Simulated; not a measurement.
# SiC/GaN/TiB2: a contact from a semiconductor to a metal, part 2 of 5

Aim: where the metal's Fermi level sits in the semiconductor's gap in SiC/GaN/TiB2, and what the stack passes. The semiconductor is SiC zinc blende(111), undoped, with its far face capped by hydrogen, and the metal is TiB2 AlB2(0001), with GaN zinc blende(111) between them (whole bilayers). After relaxation the nearest pair at the metal is Ti–Ga at 2.99 Å, at a slant. The common net has a side of 3.097 Å, which strains the semiconductor by +0.0 %, the layer between by -3.7 % and the metal by +2.2 %, against typed lattice constants near PBE's. The first steps treat the bulk crystals alone.

PBE DFT, plane waves, PAW files (the session's first sound run).

So far. Step 2 (Layer spacing of the electrode, 6 atoms, electrode SiC …): Little changed from the start: no atom moved by 0.005 Å and no cell edge by 0.1 %.

### Step 4. Relaxation

System of this step: SiC/GaN/TiB2. The cell holds 20 atoms: 3 C, 3 Si, 3 N, 3 Ga, 3 Ti, 4 B and 1 H. Cell: a = 3.097 Å, b = 3.097 Å, c = 38.230 Å, α = 90.0°, β = 90.0°, γ = 120.0°. Vacuum lies along c.

The bonds at the contact set its dipole, and with it the barrier heights, so the interface is relaxed first in a short slab. The dipole correction removes the field between the unlike outer faces.

Input file input.yaml:

```yaml
crystal:
  lattice:
    - [3.097, 0.0, 0.0]
    - [-1.5485, 2.6820806755, 0.0]
    - [0.0, 0.0, 38.2302746389]
  atoms:
    - { symbol: C, position: [0.0, 0.0, 0.2092582404] }
    - { symbol: Si, position: [0.33333333, 0.66666667, 0.225795312] }
    - { symbol: C, position: [0.33333333, 0.66666667, 0.2754065271] }
    - { symbol: Si, position: [0.66666667, 0.33333333, 0.2919435987] }
    - { symbol: C, position: [0.66666667, 0.33333333, 0.3415548137] }
    - { symbol: Si, position: [0.0, 0.0, 0.3580918854] }
    - { symbol: "N", position: [0.0, 0.0, 0.4070059991] }
    - { symbol: Ga, position: [0.33333333, 0.66666667, 0.4246341839] }
    - { symbol: "N", position: [0.33333333, 0.66666667, 0.4775187385] }
    - { symbol: Ga, position: [0.66666667, 0.33333333, 0.4951469234] }
    - { symbol: "N", position: [0.66666667, 0.33333333, 0.548031478] }
    - { symbol: Ga, position: [0.0, 0.0, 0.5656596628] }
    - { symbol: Ti, position: [0.33333333, 0.66666667, 0.6243812341] }
    - { symbol: B, position: [0.66666667, 0.33333333, 0.6659713655] }
    - { symbol: B, position: [0.0, 0.0, 0.6659713655] }
    - { symbol: Ti, position: [0.33333333, 0.66666667, 0.7075614968] }
    - { symbol: B, position: [0.66666667, 0.33333333, 0.7491516282] }
    - { symbol: B, position: [0.0, 0.0, 0.7491516282] }
    - { symbol: Ti, position: [0.33333333, 0.66666667, 0.7907417596] }
    - { symbol: H, position: [0.0, 0.0, 0.1804852323] }
kpoints:
  mp_grid: { grid: [8, 8, 1] }
scf:
  occupations: { method: fermi_dirac, width: 0.1 }
  max_iter: 150
hamiltonian:
  xc: pbe
efield:
  axis: 3
  dipole_correction: true
relax:
  f_tol: 0.04
  max_steps: 60
output:
  forces: true
```

The run is started by

```
$ dft run input.yaml --threads 4 --pin off --max-ram 16384MiB --backend cpu --events-out ev --progress --plain --runs-dir out
```

Numbers of over 12 decimals in the logs are rounded to 6 here.

The program printed:

```text
[...]
Crystal: 20 atoms, lattice volume = 317.556 Å³
Basis set: ecut = 420 eV, 6151 PW (Γ), exchange–correlation on 48×48×512 points (8 copies of the dense FFT grid, shifted against one another)
Bands: 84, of which v1, the nominal top of the filled ones, is band 64 counted from 1 (63 counted from 0)
Symmetry: 6 space group operations
[...]
k-points: 10 of 64 (time reversal used)
[...]
SCF iter   1: F=—  HF=-23308.491068 eV  |F-HF|=—  |Δ(HF+E_count)|=         —  Δρ=1.10e-2  dr2=1.24e1  ethr=1.77e-3  p=-0.072 e·Å  D=-4.10e-2 V/Å  ΔV_dip=1.57 eV  dr2_dipole=7.30e0  V_vac-E_F(+/−)=4.53/2.96 eV  ⟨swp⟩=11.7  Hψ=4716  notcnv=0  defer=10
efield: sawtooth ramp at fractional position 0.9356 (placed from the atoms, in the widest stretch of the axis that holds none; the zero of the levels goes with the place), width 0.1000; the density the first Hamiltonian is built on has a dipole p = -0.072 e·Å; the dipole correction subtracts the counter field D = -4.10e-2 V/Å, which shifts the + side's vacuum level by +1.57 eV against the − side's; the planar-averaged density in the ramp window peaks in size at 5.6e-5 e/Å³
[...]
SCF iter   2: F=—  HF=-23439.296455 eV  |F-HF|=—  |Δ(HF+E_count)|=    1.31e2  Δρ=2.22e-1  dr2=3.02e4  ethr=1.77e-3  p=-0.697 e·Å  D=-3.97e-1 V/Å  ΔV_dip=15.19 eV  dr2_dipole=3.52e4  V_vac-E_F(+/−)=10.39/-4.81 eV  ⟨swp⟩=29.4  Hψ=10812  notcnv=0  defer=52  recentre
[...]
SCF iter  14: F=-23308.182369 eV  HF=-23308.182408 eV  |F-HF|=3.86e-5  |Δ(HF+E_count)|=   2.70e-7  Δρ=1.21e-5  dr2=1.82e-5  ethr=3.15e-8  p=-0.113 e·Å  D=-6.46e-2 V/Å  ΔV_dip=2.47 eV  dr2_dipole=2.12e-5  V_vac-E_F(+/−)=4.59/2.12 eV  ⟨swp⟩=4.0  Hψ=3042  notcnv=0
WARN: efield: at this solve's end the planar-averaged density reaches 6.07e-5 e/Å³ inside the ramp window [0.9095, 0.0618] (bound 1e-5 e/Å³); the window's nearer edge stands 4.54 Å from this solve's nearest atom along the axis. Its work functions, free energy, forces, stress, dipole, levels and responses can be off, and this figure does not tell by how much. A short vacuum, a low `basis.ecutwfc` or `basis.ecutrho_ratio` and negative occupations (`scf.occupations.method`) can put density there. See the manual's quickstart, § The vacuum guard
SCF 1 converged in 14 iterations: F = -23308.182369 eV  dr2 = 1.82e-5
[...]
relax step   1: F+E_penalty+E_count = -23308.18236926 eV  Δ(F+E_penalty+E_count) = +0.000e0 eV  max|allowed force component| = 2.553e0 eV/Å  Δτ_max = 0.0000 Å  (14 SCF iters, dr2 threshold 4.00e-5 eV, accepted)
[...]
SCF iter   1: F=—  HF=-23308.860422 eV  |F-HF|=—  |Δ(HF+E_count)|=         —  Δρ=1.51e-2  dr2=4.67e0  ethr=3.10e-3  p=-0.113 e·Å  D=-6.46e-2 V/Å  ΔV_dip=2.47 eV  dr2_dipole=6.62e-1  V_vac-E_F(+/−)=4.71/2.24 eV  ⟨swp⟩=7.8  Hψ=2942  notcnv=0  defer=21
efield: sawtooth ramp at fractional position 0.9356 (handed on by an earlier solve), width 0.1000; the density the first Hamiltonian is built on has a dipole p = -0.113 e·Å; the dipole correction subtracts the counter field D = -6.46e-2 V/Å, which shifts the + side's vacuum level by +2.47 eV against the − side's; the planar-averaged density in the ramp window peaks in size at 8.0e-5 e/Å³
[...]
SCF iter   2: F=—  HF=-23308.875260 eV  |F-HF|=—  |Δ(HF+E_count)|=   1.48e-2  Δρ=1.35e-2  dr2=2.16e0  ethr=3.10e-3  p=-0.149 e·Å  D=-8.47e-2 V/Å  ΔV_dip=3.24 eV  dr2_dipole=2.37e-3  V_vac-E_F(+/−)=4.64/1.40 eV  ⟨swp⟩=3.2  Hψ=1391  notcnv=0  defer=35
[...]
SCF iter   7: F=-23308.608305 eV  HF=-23308.608312 eV  |F-HF|=6.98e-6  |Δ(HF+E_count)|=   2.61e-5  Δρ=6.13e-5  dr2=2.57e-5  ethr=7.87e-8  p=-0.123 e·Å  D=-6.98e-2 V/Å  ΔV_dip=2.67 eV  dr2_dipole=3.21e-6  V_vac-E_F(+/−)=4.62/1.95 eV  ⟨swp⟩=3.8  Hψ=3248  notcnv=0
[...]
SCF 2 converged in 7 iterations: F = -23308.608305 eV  dr2 = 2.57e-5
relax step   2: F+E_penalty+E_count = -23308.60830484 eV  Δ(F+E_penalty+E_count) = -4.259e-1 eV  max|allowed force component| = 1.287e0 eV/Å  Δτ_max = 0.1937 Å  (7 SCF iters, dr2 threshold 1.00e-4 eV, accepted)
[...]
SCF iter   6: F=-23308.748248 eV  HF=-23308.748256 eV  |F-HF|=8.17e-6  |Δ(HF+E_count)|=   1.01e-5  Δρ=4.74e-5  dr2=1.50e-5  ethr=7.87e-8  p=-0.121 e·Å  D=-6.89e-2 V/Å  ΔV_dip=2.63 eV  dr2_dipole=2.13e-6  V_vac-E_F(+/−)=4.61/1.97 eV  ⟨swp⟩=3.2  Hψ=3370  notcnv=0
[...]
SCF 3 converged in 6 iterations: F = -23308.748248 eV  dr2 = 1.50e-5
relax step   3: F+E_penalty+E_count = -23308.74824758 eV  Δ(F+E_penalty+E_count) = -1.399e-1 eV  max|allowed force component| = 7.427e-1 eV/Å  Δτ_max = 0.0560 Å  (6 SCF iters, dr2 threshold 1.00e-4 eV, accepted)
[...]
relax step   4: F+E_penalty+E_count = -23308.76266658 eV  Δ(F+E_penalty+E_count) = -1.442e-2 eV  max|allowed force component| = 1.509e-1 eV/Å  Δτ_max = 0.0261 Å  (5 SCF iters, dr2 threshold 1.00e-4 eV, accepted)
SCF iter   1: F=—  HF=-23308.764021 eV  |F-HF|=—  |Δ(HF+E_count)|=         —  Δρ=7.15e-4  dr2=1.07e-2  ethr=5.90e-5  p=-0.119 e·Å  D=-6.79e-2 V/Å  ΔV_dip=2.59 eV  dr2_dipole=1.27e-3  V_vac-E_F(+/−)=4.61/2.02 eV  ⟨swp⟩=2.3  Hψ=1326  notcnv=0  defer=39
[...]
SCF iter   8: F=-23308.763565 eV  HF=-23308.763565 eV  |F-HF|=1.53e-8  |Δ(HF+E_count)|=   1.89e-7  Δρ=2.76e-6  dr2=5.10e-8  ethr=7.87e-11  p=-0.118 e·Å  D=-6.74e-2 V/Å  ΔV_dip=2.58 eV  dr2_dipole=1.00e-10  V_vac-E_F(+/−)=4.61/2.03 eV  ⟨swp⟩=5.1  Hψ=2921  notcnv=0
[...]
SCF 5 converged in 8 iterations: F = -23308.763565 eV  dr2 = 5.10e-8
relax step   5: F+E_penalty+E_count = -23308.76356501 eV  Δ(F+E_penalty+E_count) = -8.984e-4 eV  max|allowed force component| = 3.567e-2 eV/Å  Δτ_max = 0.0053 Å  (8 SCF iters, accepted)
SCF converged after 8 iterations
Free energy (F): -23308.763565 eV
[...]
Internal energy: -23308.622655 eV  (E = F + TS)
E sigma→0 (E₀):  -23308.693110 eV
Entropy (-TS):   -0.140910 eV (-7.046 meV/atom)
Fermi energy:    6.807913 eV
Dipole field:    D = -0.067362 V/Å  (p = -0.118215 e·Å, saw-weighted, corrected)
Work function:   Φ+ = 4.6078 eV   Φ− = 2.0337 eV
Levels:          The Fermi level and band energies are counted from a zero that moves with the ramp; work functions are not
Vacuum region:   at the solve's end the planar-averaged density reaches 7.16e-5 e/Å³ inside the ramp window [0.9095, 0.0618] (bound 1e-5 e/Å³)
[...]
--- Forces (eV/Å), atoms counted from 1 ---
  atom   1  C     -0.00000000    -0.00000000    -0.00307915
  atom   2  Si     0.00000000     0.00000000     0.00428890
  atom   3  C     -0.00000000    -0.00000000    -0.00796169
  atom   4  Si     0.00000000     0.00000000     0.03523352
  atom   5  C     -0.00000000    -0.00000000    -0.03566724
  atom   6  Si     0.00000000     0.00000000    -0.00277947
  atom   7  N     -0.00000000    -0.00000000     0.01653769
  atom   8  Ga     0.00000000     0.00000000    -0.02283036
  atom   9  N     -0.00000000    -0.00000000     0.00329802
  atom  10  Ga     0.00000000     0.00000000    -0.02597066
  atom  11  N      0.00000000     0.00000000     0.00840000
  atom  12  Ga     0.00000000     0.00000000     0.02870131
  atom  13  Ti    -0.00000000    -0.00000000     0.00199769
  atom  14  B     -0.00000000    -0.00000000     0.00152358
  atom  15  B      0.00000000     0.00000000    -0.00501402
  atom  16  Ti     0.00000000    -0.00000000     0.00062508
  atom  17  B     -0.00000000    -0.00000000     0.00079522
  atom  18  B      0.00000000     0.00000000    -0.00121369
  atom  19  Ti     0.00000000     0.00000000    -0.00111434
  atom  20  H      0.00000000     0.00000000     0.00422145
  max |Σ_I F_I| component: 8.15e-6 eV/Å
--- Relaxed structure (5 steps of the walk, 5 accepted, 0 SCFs on fresh bases) ---
  F+E_penalty+E_count = -23308.76356501 eV   max|allowed force component| = 3.567e-2 eV/Å
  atoms:
    - { symbol: C, position: [1.295260195740677e-17, -1.5820677773138126e-17, 0.209517] }
    - { symbol: Si, position: [0.333333, 0.666667, 0.225070] }
    - { symbol: C, position: [0.333333, 0.666667, 0.274712] }
    - { symbol: Si, position: [0.666667, 0.333333, 0.291019] }
    - { symbol: C, position: [0.666667, 0.333333, 0.340977] }
    - { symbol: Si, position: [1.2952601957406762e-17, -1.582067777313814e-17, 0.356756] }
    - { symbol: N, position: [1.2952601957406753e-17, -1.5820677773138154e-17, 0.403317] }
    - { symbol: Ga, position: [0.333333, 0.666667, 0.424000] }
    - { symbol: N, position: [0.333333, 0.666667, 0.473548] }
    - { symbol: Ga, position: [0.666667, 0.333333, 0.494034] }
    - { symbol: N, position: [0.666667, 0.333333, 0.543748] }
    - { symbol: Ga, position: [1.2952601957406769e-17, -1.582067777313813e-17, 0.565879] }
    - { symbol: Ti, position: [0.333333, 0.666667, 0.628548] }
    - { symbol: B, position: [0.666667, 0.333333, 0.667801] }
    - { symbol: B, position: [1.2952601957406736e-17, -1.5820677773138188e-17, 0.668126] }
    - { symbol: Ti, position: [0.333333, 0.666667, 0.709965] }
    - { symbol: B, position: [0.666667, 0.333333, 0.752163] }
    - { symbol: B, position: [1.295260195740672e-17, -1.5820677773138215e-17, 0.752173] }
    - { symbol: Ti, position: [0.333333, 0.666667, 0.791529] }
    - { symbol: H, position: [1.2952601957406767e-17, -1.5820677773138126e-17, 0.180583] }
```

It took 46 s on 4 threads of Arm Neoverse V2, shared host; peak memory 0.99 GiB.

This run has no spin polarisation although its electron count is odd.

The steps of the relaxation:

```
step  energy less that of the first step (eV)  largest force component (eV/Å)
   1                                   0.0000                          2.5534
   2                                  -0.4259                          1.2866
   3                                  -0.5659                          0.7427
   4                                  -0.5803                          0.1509
   5                                  -0.5812                          0.0357
```

The run keeps the 6 symmetry operations that it works with, so distortions that break them were not tested.

The atoms that moved most (Å):

```
atom     dx     dy      dz  length
 N11  0.000  0.000  -0.164   0.164
Ti13  0.000  0.000   0.159   0.159
  N9  0.000  0.000  -0.152   0.152
  N7  0.000  0.000  -0.141   0.141
 B18  0.000  0.000   0.116   0.116
 B17  0.000  0.000   0.115   0.115
Ti16  0.000  0.000   0.092   0.092
 B15  0.000  0.000   0.082   0.082
```

Numbers from this step:

```
free energy  : -23308.7636 eV
Fermi energy : 6.808 eV
```

The largest force component on a free atom ends at 0.036 eV/Å. At one or more of this run's solves the program warned of density in the dipole ramp over its bound, where dipole, forces and levels can be off.

[end of part 2 of 5]

[Logs are printed without paths, hosts, clocks, repeated set-up lines and the standing remarks that a program may print on its own settings, such as how far it seeks lower states.]

[Hosts, paths, dates, database ids (printed as entryN), source tags and the programs' standing remarks are cut or masked in the printed files.]
